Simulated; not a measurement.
Records of electronic-structure calculations.

```
Simulated STM of O2 on honeycomb SiC, top site
1.0
     9.30000    0.00000    0.00000
    -4.65000    8.05404    0.00000
     0.00000    0.00000   20.10000
Si C O
9 9 2
Direct
  0.11111 0.22222 0.42289
  0.11122 0.55551 0.42287
  0.11116 0.88889 0.42299
  0.44448 0.22225 0.42296
  0.44429 0.55551 0.42287
  0.44444 0.88889 0.42297
  0.77777 0.22225 0.42296
  0.77779 0.55557 0.42332
  0.77773 0.88889 0.42299
  0.22227 0.11112 0.42256
  0.22220 0.44439 0.42227
  0.22223 0.77776 0.42295
  0.55557 0.11113 0.42298
  0.55554 0.44447 0.42320
  0.55553 0.77776 0.42295
  0.88885 0.11112 0.42256
  0.88893 0.44447 0.42320
  0.88892 0.77784 0.42317
  0.17499 0.34999 0.59960
  0.10590 0.21180 0.57447
# method: plane-wave DFT, PBE-D3(BJ), built-in PAW; Tersoff-Hamann images (and 1 further level or step)
# program: unnamed code
# settings of one run: cutoff 420 eV, 12×12×1 k-mesh, Fermi-Dirac occupations, smearing width 0.05 eV, collinear spin, surface O2 on honeycomb SiC, top site, biases (-1, -1.5, -2.5, 1, 1.5, 2.5) V, heights (3, 5) Å, PAW set soft 2, starting moments on O, summing to 1 μB
# cost: 4 runs, 14 min in all on 4 threads of Arm Neoverse V2, shared host (the runs of this entry)
# notes: The run is spin-polarised, with a total moment of 2.00 μB a cell (absolute 2.06). The program’s warnings: stability check not made and xc potential rough in thin density. The in-plane cell was held at the value typed in, not relaxed.
# filled states, sample bias -1 V, setpoint the mean density at 5 Å: corrugation 2.4 Å, highest over O
# filled states, sample bias -1.5 V, setpoint the mean density at 5 Å: corrugation 2.3 Å, highest over O
# filled states, sample bias -2.5 V, setpoint the mean density at 5 Å: corrugation 2.7 Å, highest over O
# empty states, sample bias +2.5 V, setpoint the mean density at 5 Å: corrugation 3.4 Å, highest over O
```

[Logs are printed without paths, hosts, clocks, repeated set-up lines and the standing remarks that a program may print on its own settings, such as how far it seeks lower states.]

[Hosts, paths, dates, database ids (printed as entryN), source tags and the programs' standing remarks are cut or masked in the printed files.]
